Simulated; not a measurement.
```cif
data_vzngase4
_symmetry_space_group_name_H-M 'I-4'
_symmetry_Int_Tables_number 82
_cell_length_a 5.6197
_cell_length_b 5.6197
_cell_length_c 11.2591
_cell_angle_alpha 90.000
_cell_angle_beta 90.000
_cell_angle_gamma 90.000
_cell_volume 355.57
loop_
_atom_site_label
_atom_site_type_symbol
_atom_site_symmetry_multiplicity
_atom_site_Wyckoff_symbol
_atom_site_fract_x
_atom_site_fract_y
_atom_site_fract_z
_atom_site_occupancy
Se1 Se 8 g 0.24116 0.25342 0.13136 1
Ga1 Ga 2 a 0.00000 0.00000 0.00000 1
Zn1 Zn 2 b 0.50000 0.50000 0.00000 1
V1 V 2 d 0.50000 0.00000 0.25000 1
_calc_subject 'VZnGaSe4, from a guessed structure to a relaxed one'
_calc_method 'DFT, PBE, plane-wave PAW, files of the set soft_1, scalar-relativistic, ferromagnetic start, cell and ions relaxed at zero pressure; PAW set soft_1 (and 1 further level or step)'
_calc_program 'unnamed code'
_calc_settings_of_one_run 'cutoff 420 eV, 7×7×7 k-mesh, Fermi-Dirac occupations, smearing width 0.05 eV, collinear spin, PAW set soft 1, starting moments 0 0 0 0 0 0 2 μB'
_calc_cost '2 runs, 5.9 min in all on 4 threads of Arm Neoverse V1, shared host (the runs of this entry)'
_calc_notes 'The run is spin-polarised, with a total moment of 2.00 μB a cell (absolute 2.34).'
_calc_space_group_relaxed 'I-4'
_calc_conventional_cell 'a = 5.620, b = 5.620, c = 11.259 Å; α = 90.0°, β = 90.0°, γ = 90.0°'
_calc_volume_per_atom '25.40 Å³ (guess 23.90)'
_calc_total_moment '2.00 μB in the cell of 7 atoms'
```

[Logs are printed without paths, hosts, clocks, repeated set-up lines and the standing remarks that a program may print on its own settings, such as how far it seeks lower states.]

[Hosts, paths, dates, database ids (printed as entryN), source tags and the programs' standing remarks are cut or masked in the printed files.]
